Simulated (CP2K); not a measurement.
# Inner-shell spectrum of ethyl formate, part 3 of 3

Aim: the absorption lines of gas-phase ethyl formate (C K edge), atom by atom, and how they depend on functional, basis and the core-level correction.

CP2K 2026.2; core excitations of ethyl formate by linear-response TDDFT with core-valence separation.

So far. Step 4 (GW2X correction, C K edge): Against PBEh(45%) in aug-cc-pVDZ, the leading lines move by +6.52 eV (C1, to 291.10), +6.40 eV (C2, to 291.67) and +7.07 eV (C4, to 290.36). Step 6 (Another basis, C K edge): Against PBEh(45%) in aug-cc-pVDZ, the leading lines move by +0.30 eV (C1, to 284.88), -0.15 eV (C2, to 285.12) and -0.24 eV (C4, to 283.05); the strength of C1's goes from 0.0207 to 0.0361.

**7. Full TDDFT, C K edge**

Level of this step: core excitations by linear-response TDDFT with core-valence separation, all-electron GAPW, PBEh(45%) (CP2K).

Changed: the Tamm–Dancoff approximation dropped. The orbitals of the earlier run with this functional and basis are copied in, so most of the SCF is skipped.

The input, run.inp:

```
&GLOBAL
  PROJECT mol
  RUN_TYPE ENERGY
  PRINT_LEVEL LOW
  PREFERRED_DIAG_LIBRARY SCALAPACK
&END GLOBAL
&FORCE_EVAL
  &DFT
    BASIS_SET_FILE_NAME EMSL_BASIS_SETS
    POTENTIAL_FILE_NAME POTENTIAL
    AUTO_BASIS RI_XAS MEDIUM
    CHARGE 0
    &MGRID
      CUTOFF 300
      REL_CUTOFF 50
      NGRIDS 5
    &END MGRID
    &QS
      METHOD GAPW
    &END QS
    &POISSON
      PERIODIC NONE
      PSOLVER WAVELET
    &END POISSON
    &SCF
      SCF_GUESS RESTART
      EPS_SCF 1.0E-07
      MAX_SCF 60
    &END SCF
    &XC
      &XC_FUNCTIONAL
        &HYB_GGA_XC_PBEH
          _BETA 0.45
        &END HYB_GGA_XC_PBEH
      &END XC_FUNCTIONAL
      &HF
        FRACTION 0.45
        &MEMORY
          MAX_MEMORY 3600
        &END MEMORY
      &END HF
    &END XC
    &XAS_TDP
      &DONOR_STATES
        DEFINE_EXCITED BY_INDEX
        ATOM_LIST 1 2 4
        STATE_TYPES 1s 1s 1s
        N_SEARCH 5
        LOCALIZE
      &END DONOR_STATES
      TAMM_DANCOFF F
      N_EXCITED 30
      GRID C 150 200
      &KERNEL
        RI_REGION 3
        &XC_FUNCTIONAL
          &HYB_GGA_XC_PBEH
            _BETA 0.45
          &END HYB_GGA_XC_PBEH
        &END XC_FUNCTIONAL
        &EXACT_EXCHANGE
          FRACTION 0.45
        &END EXACT_EXCHANGE
      &END KERNEL
    &END XAS_TDP
    &LOCALIZE
    &END LOCALIZE
  &END DFT
  &SUBSYS
    &CELL
      ABC 13 13 13
      PERIODIC NONE
    &END CELL
    &TOPOLOGY
      &CENTER_COORDINATES
      &END CENTER_COORDINATES
    &END TOPOLOGY
    &COORD
      C    -1.587227    0.252738    0.274342
      C    -0.232093   -0.408387    0.137765
      O     0.713992    0.608262   -0.331800
      C     1.995220    0.202322   -0.465118
      O     2.415201   -0.915602   -0.242695
      H    -2.324428   -0.488871    0.610878
      H    -1.561503    1.068255    1.008512
      H    -1.928279    0.661651   -0.685585
      H    -0.239001   -1.232578   -0.588101
      H     0.139335   -0.803439    1.092852
      H     2.608783    1.055648   -0.811050
    &END COORD
    &KIND C
      BASIS_SET aug-cc-pVDZ
      POTENTIAL ALL
    &END KIND
    &KIND O
      BASIS_SET aug-cc-pVDZ
      POTENTIAL ALL
    &END KIND
    &KIND H
      BASIS_SET aug-cc-pVDZ
      POTENTIAL ALL
    &END KIND
  &END SUBSYS
&END FORCE_EVAL
```

The run is started by

```bash
$ OMP_NUM_THREADS=2 cp2k.psmp -i run.inp -o run.out
```

Numbers of over 12 decimals in the logs are rounded to 6 here.

What it wrote:

```text
 [... SCF ...]
 Total energy:                                              -268.129394
 [...]
  # Start of calculations for donor state of type 1s for atom   2 of kind C
    The following localized MO(s) have been associated with the donor state(s)
    based on the overlap with the components of a minimal STO basis:
                                             Spin   MO index     overlap(sum)
                                                1          4          0.99235
[...]
Mulliken population analysis retricted to the associated MO(s) yields:
                                                  Spin  MO index     charge
                                                     1         5      0.991
    Calculations done:
    First singlet XAS excitation energy (eV):                283.811317
  !===========================================================================!
  !     End of TDDFPT driven X-rays absorption spectroscopy calculations      !
  !===========================================================================!
 ENERGY| Total FORCE_EVAL ( QS ) energy [hartree]           -268.129394
```

Wall time 26 s (2 threads of Arm Neoverse V1, shared host); peak memory 1.7 GiB.

Against PBEh(45%) in aug-cc-pVDZ, the leading lines move by 0.00 eV (C1, to 284.58), -0.01 eV (C2, to 285.26) and 0.00 eV (C4, to 283.29).

**8. Scalar relativity, C K edge**

Changed: relativity from none to ZORA.

The input, run.inp:

```
&GLOBAL
  PROJECT mol
  RUN_TYPE ENERGY
  PRINT_LEVEL LOW
  PREFERRED_DIAG_LIBRARY SCALAPACK
&END GLOBAL
&FORCE_EVAL
  &DFT
    BASIS_SET_FILE_NAME EMSL_BASIS_SETS
    POTENTIAL_FILE_NAME POTENTIAL
    AUTO_BASIS RI_XAS MEDIUM
    CHARGE 0
    &MGRID
      CUTOFF 300
      REL_CUTOFF 50
      NGRIDS 5
    &END MGRID
    &QS
      METHOD GAPW
    &END QS
    &POISSON
      PERIODIC NONE
      PSOLVER WAVELET
    &END POISSON
    &SCF
      SCF_GUESS ATOMIC
      EPS_SCF 1.0E-07
      MAX_SCF 60
    &END SCF
    &RELATIVISTIC
      METHOD ZORA
      ZORA_TYPE MP
      TRANSFORMATION ATOM
    &END RELATIVISTIC
    &XC
      &XC_FUNCTIONAL
        &HYB_GGA_XC_PBEH
          _BETA 0.45
        &END HYB_GGA_XC_PBEH
      &END XC_FUNCTIONAL
      &HF
        FRACTION 0.45
        &MEMORY
          MAX_MEMORY 3600
        &END MEMORY
      &END HF
    &END XC
    &XAS_TDP
      &DONOR_STATES
        DEFINE_EXCITED BY_INDEX
        ATOM_LIST 1 2 4
        STATE_TYPES 1s 1s 1s
        N_SEARCH 5
        LOCALIZE
      &END DONOR_STATES
      TAMM_DANCOFF T
      N_EXCITED 30
      GRID C 150 200
      &KERNEL
        RI_REGION 3
        &XC_FUNCTIONAL
          &HYB_GGA_XC_PBEH
            _BETA 0.45
          &END HYB_GGA_XC_PBEH
        &END XC_FUNCTIONAL
        &EXACT_EXCHANGE
          FRACTION 0.45
        &END EXACT_EXCHANGE
      &END KERNEL
    &END XAS_TDP
    &LOCALIZE
    &END LOCALIZE
  &END DFT
  &SUBSYS
    &CELL
      ABC 13 13 13
      PERIODIC NONE
    &END CELL
    &TOPOLOGY
      &CENTER_COORDINATES
      &END CENTER_COORDINATES
    &END TOPOLOGY
    &COORD
      C    -1.587227    0.252738    0.274342
      C    -0.232093   -0.408387    0.137765
      O     0.713992    0.608262   -0.331800
      C     1.995220    0.202322   -0.465118
      O     2.415201   -0.915602   -0.242695
      H    -2.324428   -0.488871    0.610878
      H    -1.561503    1.068255    1.008512
      H    -1.928279    0.661651   -0.685585
      H    -0.239001   -1.232578   -0.588101
      H     0.139335   -0.803439    1.092852
      H     2.608783    1.055648   -0.811050
    &END COORD
    &KIND C
      BASIS_SET aug-cc-pVDZ
      POTENTIAL ALL
    &END KIND
    &KIND O
      BASIS_SET aug-cc-pVDZ
      POTENTIAL ALL
    &END KIND
    &KIND H
      BASIS_SET aug-cc-pVDZ
      POTENTIAL ALL
    &END KIND
  &END SUBSYS
&END FORCE_EVAL
```

What it wrote:

```text
 [... SCF ...]
 Total energy:                                              -268.333136
 [...]
  # Start of calculations for donor state of type 1s for atom   2 of kind C
    The following localized MO(s) have been associated with the donor state(s)
    based on the overlap with the components of a minimal STO basis:
                                             Spin   MO index     overlap(sum)
                                                1          4          0.98811
[...]
Mulliken population analysis retricted to the associated MO(s) yields:
                                                  Spin  MO index     charge
                                                     1         5      0.986
    Calculations done:
    First singlet XAS excitation energy (eV):                284.110137
  !===========================================================================!
  !     End of TDDFPT driven X-rays absorption spectroscopy calculations      !
  !===========================================================================!
 ENERGY| Total FORCE_EVAL ( QS ) energy [hartree]           -268.333136
```

It took 72 s on 2 threads; peak memory 1.7 GiB; 2.1 min of CPU time.

Against PBEh(45%) in aug-cc-pVDZ, the leading lines move by +0.30 eV (C1, to 284.88), +0.29 eV (C2, to 285.56) and +0.28 eV (C4, to 283.57).

**9. The C K edge level by level**

```csv
level,exact exchange (%),C1 (eV),C2 (eV),C4 (eV)
PBE0,25,277.36,279.78*,278.33
PBEh(45%),45,284.58*,285.27,283.29
PBEh(45%) + GW2X,45,291.10*,291.67,290.36
```

Leading lines; a star marks one with a weaker line over the strength cut below it.

**10. Outcome**

| Quantity | Value |
| --- | --- |
| C 1s ionisation energy, PBEh(45%) + GW2X | C1 292.53, C2 294.10 and C4 296.82 eV |
| C K edge, leading lines, PBEh(45%) + GW2X | C1 291.10 eV, C2 291.67 eV and C4 290.36 eV |

**Reading.** ZORA raises the C K line by 0.30 eV in this basis. At PBEh(45%) + GW2X the leading lines run from C4 (bonded to 2 O and H) to C2 (bonded to C, O and 2 H) over 1.31 eV. Lines are vertical, at one geometry, with no vibrational structure. GW2X ionisation energies and lines can be off by 1 to 2 eV either way, and a good line position may hide errors that cancel. These values hold no scalar relativity, about 0.1 eV for C 1s. Rydberg lines, and the discretised continuum above threshold, depend on the basis and the box.

[Banner, clock and machine lines of the logs are left out without a mark of their own.]

[Logs are printed without paths, hosts, clocks, repeated set-up lines and the standing remarks that a program may print on its own settings, such as how far it seeks lower states.]

[Hosts, paths, dates, database ids (printed as entryN), source tags and the programs' standing remarks are cut or masked in the printed files.]
